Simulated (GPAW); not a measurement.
# STM contrast on 1T-IrS2 monolayer

Wanted: filled- and empty-state images of 1T-IrS2 monolayer, with its work function.

Program: GPAW 26.7.0. Level of theory: GPAW, PAW setups; layer in a repeated cell with vacuum, relaxation of atoms and in-plane cell, in the first sound run; inputs show where later runs differ. Results are calculated unless marked as measured.

Most raw output is cut from this account.

**1. Starting point**

The cell holds 3 atoms: 2 S and 1 Ir. Its edges and angles: a = 3.352 Å, b = 3.352 Å, c = 20.628 Å, α = 90.0°, β = 90.0°, γ = 120.0°. Vacuum lies along c.

**2. Relaxation**

The atoms are relaxed first, since the surface dipole, and with it the work function, follows the positions of the outer layers.

The input, run.py:

```python
import json
import numpy as np
from ase import Atoms
from ase.filters import FrechetCellFilter
from ase.optimize import BFGS
from gpaw import GPAW, PW

slab = Atoms(
    ['S', 'Ir', 'S'],
    positions=[
        [1.67585, 0.96755, 9.00000],
        [0.00000, 0.00000, 10.31388],
        [-0.00000, 1.93511, 11.62776]],
    cell=[[3.35171, 0.0, 0.0], [-1.67585, 2.90266, 0.0], [0.0, 0.0, 20.6278]],
    pbc=[True, True, True])

slab.calc = GPAW(mode=PW(600), xc='PBE', kpts={'size': (9, 9, 1), 'gamma': True},
                 occupations={'name': 'fermi-dirac', 'width': 0.05}, nbands='160%',
                 convergence={'density': 1e-05}, maxiter=200,
                 symmetry={'tolerance': 1e-3}, txt='slab.txt')
result = {}
# The in-plane cell is free; stress needs a cell that repeats along all three vectors
path = []
opt = BFGS(FrechetCellFilter(slab, mask=[1, 1, 0, 0, 0, 1]), maxstep=0.2)
opt.attach(lambda: path.append((slab.get_potential_energy(), slab.positions.tolist(), slab.get_forces().tolist())))
result['relaxed'] = bool(opt.run(fmax=0.02, steps=45))
result['path'] = path
result['cell'] = slab.cell.tolist()
print('in-plane lattice', slab.cell.cellpar().round(4)[[0, 1, 5]])
energy = slab.get_potential_energy()
fermi = slab.calc.get_fermi_level()
v = slab.calc.get_electrostatic_potential().mean((0, 1)) - fermi
n = slab.calc.get_pseudo_density().mean((0, 1))
L = slab.cell[2, 2]
z = np.arange(len(v)) * L / len(v)
low, high = slab.positions[:, 2].min(), slab.positions[:, 2].max()
below, above = np.interp([low - 6.8, high + 6.8], z, v)
slopes = [np.interp(x, z, np.gradient(v, z)) for x in (low - 6.8, high + 6.8)]
eps = np.array([[slab.calc.get_eigenvalues(k, s) for k in range(len(slab.calc.get_ibz_k_points()))]
                for s in range(slab.calc.get_number_of_spins())]) - fermi
top, bottom = eps[eps < 0].max(), eps[eps > 0].min()
dipole = slab.get_dipole_moment()[2]
print(f'energy {energy:.4f} eV, Fermi level {fermi:.4f} eV, dipole {dipole:.5f} e A')
print(f'potential 6.8 A off the faces, from the Fermi level: lower {below:.4f} eV, upper {above:.4f} eV')
print(f'slope of the potential there: lower {slopes[0]:.5f}, upper {slopes[1]:.5f} eV/A')
print(f'nearest levels on the mesh: {top:.4f} and {bottom:.4f} eV')
print('magnetic moment', round(slab.get_magnetic_moment(), 3))
result.update(energy=energy, fermi=fermi, dipole=dipole, below=below, above=above, slopes=slopes, edges=[top, bottom],
              z=z.tolist(), v=v.tolist(), n=n.tolist(), positions=slab.positions.tolist(),
              forces=slab.get_forces(apply_constraint=False).tolist(), moments=slab.get_magnetic_moments().tolist())
json.dump(result, open('result.json', 'w'))
```

Started as:

```
$ OMP_NUM_THREADS=1 OPENBLAS_NUM_THREADS=1 python run.py
```

Elapsed: 4.9 min, on 1 thread of Arm Neoverse V1, shared host; peak memory 0.34 GiB.

This step gave:

```yaml
dipole_along_the_normal: -3.45e-4 e·Å
levels_nearest_the_fermi_level_on_the_mesh: -0.03170, 0.1061 eV from the Fermi level
```

The electrostatic potential energy of an electron (without an applied field's), less the Fermi level, planar mean by z:

z (Å), electrostatic potential energy of an electron (without an applied field's), less the Fermi level, planar mean (eV) and a bar from the least value:
```
      0.0        5.9 ##############################
      0.5        5.9 ##############################
      1.0        5.9 ##############################
      1.5        5.9 ##############################
      2.0        5.9 ##############################
      2.5        5.9 ##############################
      3.0        5.9 ##############################
      3.5        5.9 ##############################
      4.0        5.9 ##############################
      4.5        5.9 ##############################
      5.0        5.9 ##############################
      5.5        5.9 ##############################
      6.0        5.9 ##############################
      6.5        5.9 ##############################
      7.0        5.8 ##############################
      7.5        5.6 ##############################
      8.0        4.6 ############################
      8.5        0.0 ######################
      9.0      -13.0 ####
      9.5      -10.1 ########
     10.0      -13.4 ###
     10.5      -15.6 
     11.0       -9.2 #########
     11.5      -14.7 #
     12.0       -2.6 ##################
     12.5        4.0 ###########################
     13.0        5.5 #############################
     13.5        5.8 ##############################
     14.0        5.8 ##############################
     14.5        5.9 ##############################
     15.0        5.9 ##############################
     15.5        5.9 ##############################
     16.0        5.9 ##############################
     16.5        5.9 ##############################
     17.0        5.9 ##############################
     17.5        5.9 ##############################
     18.0        5.9 ##############################
     18.5        5.9 ##############################
     19.0        5.9 ##############################
     19.5        5.9 ##############################
     20.0        5.9 ##############################
     20.5        5.9 ##############################
```

The pseudo valence density, planar mean by z:

z (Å), pseudo valence density, planar mean (e/Å³) and a bar:
```
      6.0       0.00 
      6.5       0.00 
      7.0       0.00 
      7.5       0.01 
      8.0       0.07 ##
      8.5       0.25 ######
      9.0       0.36 #########
      9.5       0.55 #############
     10.0       1.01 ########################
     10.5       1.25 ##############################
     11.0       0.60 ##############
     11.5       0.37 #########
     12.0       0.30 #######
     12.5       0.10 ##
     13.0       0.02 #
     13.5       0.00 
     14.0       0.00 
     14.5       0.00 
     15.0       0.00
```

The relaxation lowered the energy of the cell by 0.293 eV (energies extrapolated to zero smearing; the optimiser's log prints free energies). The largest force left on a free atom is 0.0029 eV/Å.

**3. The slab's potential**

The work function is the vacuum plateau of the electrostatic potential less the Fermi level; a dipole layer lets the two faces have plateaus of their own.

This step: GPAW, PAW setups; slab in vacuum (GPAW 26.7.0).

The cell differs from the one that the last finished run ended in (c 20.628 → 20.388 Å).

The input, run.py:

```python
import json
import numpy as np
from ase import Atoms
from ase.dft.stm import STM
from gpaw import GPAW, PW

slab = Atoms(
    ['S', 'Ir', 'S'],
    positions=[
        [1.78125, 1.02840, 9.00000],
        [0.00000, 0.00000, 10.19387],
        [-0.00000, 2.05681, 11.38774]],
    cell=[[3.56251, -0.0, 0.0], [-1.78125, 3.08522, 0.0], [0.0, 0.0, 20.3877]],
    pbc=[True, True, False])

slab.calc = GPAW(mode=PW(400), xc='PBE', kpts={'size': (9, 9, 1), 'gamma': True},
                 occupations={'name': 'fermi-dirac', 'width': 0.05}, nbands='160%',
                 convergence={'density': 1e-05}, maxiter=200,
                 poissonsolver={'dipolelayer': 'xy'},
                 symmetry={'tolerance': 1e-3}, txt='slab.txt')
result = {}
energy = slab.get_potential_energy()
fermi = slab.calc.get_fermi_level()
v = slab.calc.get_electrostatic_potential().mean((0, 1)) - fermi
n = slab.calc.get_pseudo_density().mean((0, 1))
L = slab.cell[2, 2]
z = np.arange(len(v)) * L / len(v)
low, high = slab.positions[:, 2].min(), slab.positions[:, 2].max()
below, above = np.interp([low - 6.8, high + 6.8], z, v)
slopes = [np.interp(x, z, np.gradient(v, z)) for x in (low - 6.8, high + 6.8)]
eps = np.array([[slab.calc.get_eigenvalues(k, s) for k in range(len(slab.calc.get_ibz_k_points()))]
                for s in range(slab.calc.get_number_of_spins())]) - fermi
top, bottom = eps[eps < 0].max(), eps[eps > 0].min()
dipole = slab.get_dipole_moment()[2]
print(f'energy {energy:.4f} eV, Fermi level {fermi:.4f} eV, dipole {dipole:.5f} e A')
print(f'potential 6.8 A off the faces, from the Fermi level: lower {below:.4f} eV, upper {above:.4f} eV')
print(f'slope of the potential there: lower {slopes[0]:.5f}, upper {slopes[1]:.5f} eV/A')
print(f'nearest levels on the mesh: {top:.4f} and {bottom:.4f} eV')
print('magnetic moment', round(slab.get_magnetic_moment(), 3))
result.update(energy=energy, fermi=fermi, dipole=dipole, below=below, above=above, slopes=slopes, edges=[top, bottom],
              z=z.tolist(), v=v.tolist(), n=n.tolist(), positions=slab.positions.tolist(),
              forces=slab.get_forces(apply_constraint=False).tolist(), moments=slab.get_magnetic_moments().tolist())

# Images need the states of the whole zone, up to time reversal
slab.calc = slab.calc.fixed_density(symmetry={'point_group': False}, txt='states.txt', nbands='220%',
                                    convergence={'bands': 'CBM+0.8'})
stm = STM(slab)
result['stm'] = []
for bias in [-0.5, 0.5]:
    height = high + 3.0
    current = stm.get_averaged_current(bias, height)
    x, y, h = stm.scan(bias, current)
    i, f = divmod(height / L * stm.ldos.shape[2], 1)
    I = abs((1 - f) * stm.ldos[:, :, int(i)] + f * stm.ldos[:, :, int(i) + 1])
    print(f'bias {bias} V: mean current at 3.0 A {current:.4e}, corrugation {np.ptp(h):.4f} A')
    result['stm'].append(dict(bias=bias, current=current, h=(h - high).tolist(), I=I.tolist()))
json.dump(result, open('result.json', 'w'))
```

Run time: 1.8 min. Hardware: 1 thread; peak memory 0.34 GiB.

This step gave:

```yaml
dipole_along_the_normal: 4.52e-4 e·Å
levels_nearest_the_fermi_level_on_the_mesh: -0.03166, 0.1061 eV from the Fermi level
upper_work_function: 5.865 eV
lower_work_function: 5.872 eV
corrugation_minus_0p5: 0.5772 Å
corrugation_0p5: 0.3596 Å
```

Table of electrostatic potential energy of an electron (without an applied field's), less the Fermi level, planar mean by z:

```
z (Å)  electrostatic potential energy of an electron (without an applied field's), less the Fermi level, planar mean (eV)
  0.0                                                                                                                5.87
  0.5                                                                                                                5.87
  1.0                                                                                                                5.87
  1.5                                                                                                                5.87
  2.0                                                                                                                5.87
  2.5                                                                                                                5.87
  3.0                                                                                                                5.87
  3.5                                                                                                                5.87
  4.0                                                                                                                5.87
  4.5                                                                                                                5.87
  5.0                                                                                                                5.87
  5.5                                                                                                                5.87
  6.0                                                                                                                5.87
  6.5                                                                                                                5.85
  7.0                                                                                                                5.79
  7.5                                                                                                                5.49
  8.0                                                                                                                4.03
  8.5                                                                                                               -2.34
  9.0                                                                                                               -14.6
  9.5                                                                                                               -9.29
 10.0                                                                                                               -15.4
 10.5                                                                                                               -13.6
 11.0                                                                                                               -10.0
 11.5                                                                                                               -13.1
 12.0                                                                                                             -0.0846
 12.5                                                                                                                4.57
 13.0                                                                                                                5.59
 13.5                                                                                                                5.81
 14.0                                                                                                                5.85
 14.5                                                                                                                5.86
 15.0                                                                                                                5.86
 15.5                                                                                                                5.86
 16.0                                                                                                                5.86
 16.5                                                                                                                5.86
 17.0                                                                                                                5.86
 17.5                                                                                                                5.86
 18.0                                                                                                                5.86
 18.5                                                                                                                5.86
 19.0                                                                                                                5.86
 19.5                                                                                                                5.86
 20.0                                                                                                                5.87
```

The pseudo valence density, planar mean by z:

```
z (Å)  pseudo valence density, planar mean (e/Å³)
  5.5                                      4.5e-5
  6.0                                      2.1e-4
  6.5                                      9.4e-4
  7.0                                     0.00427
  7.5                                      0.0218
  8.0                                      0.0999
  8.5                                       0.298
  9.0                                       0.382
  9.5                                       0.600
 10.0                                        1.22
 10.5                                        1.03
 11.0                                       0.557
 11.5                                       0.352
 12.0                                       0.248
 12.5                                      0.0710
 13.0                                      0.0150
 13.5                                     0.00315
 14.0                                      6.5e-4
 14.5                                      1.5e-4
 15.0                                      3.4e-5
```

Tip height over the top atom over a1 and a2. Sample bias -0.5 V, constant current at the mean current 3.0 Å over the top atom.

Ten even steps from '0' (2.65 Å) to '9' (3.23 Å):
```
012456677776654210
124567888887654211
245678899887654211
356789999987653222
567899999987653223
568899999886543334
678999999876543345
678999998765433345
678899887654333345
678888876553323355
667777665433223345
566666554332223345
555555443322223344
344433333333333333
222222333333333322
111122344454443221
001123455555543211
001235566666553210
```
Columns: a1 from 0 to 0.944; rows upwards: a2 from 0 to 0.944.

(Part 1 of 2 ends here.)

[Logs are printed without paths, hosts, clocks, repeated set-up lines and the standing remarks that a program may print on its own settings, such as how far it seeks lower states.]

[Hosts, paths, dates, database ids (printed as entryN), source tags and the programs' standing remarks are cut or masked in the printed files.]
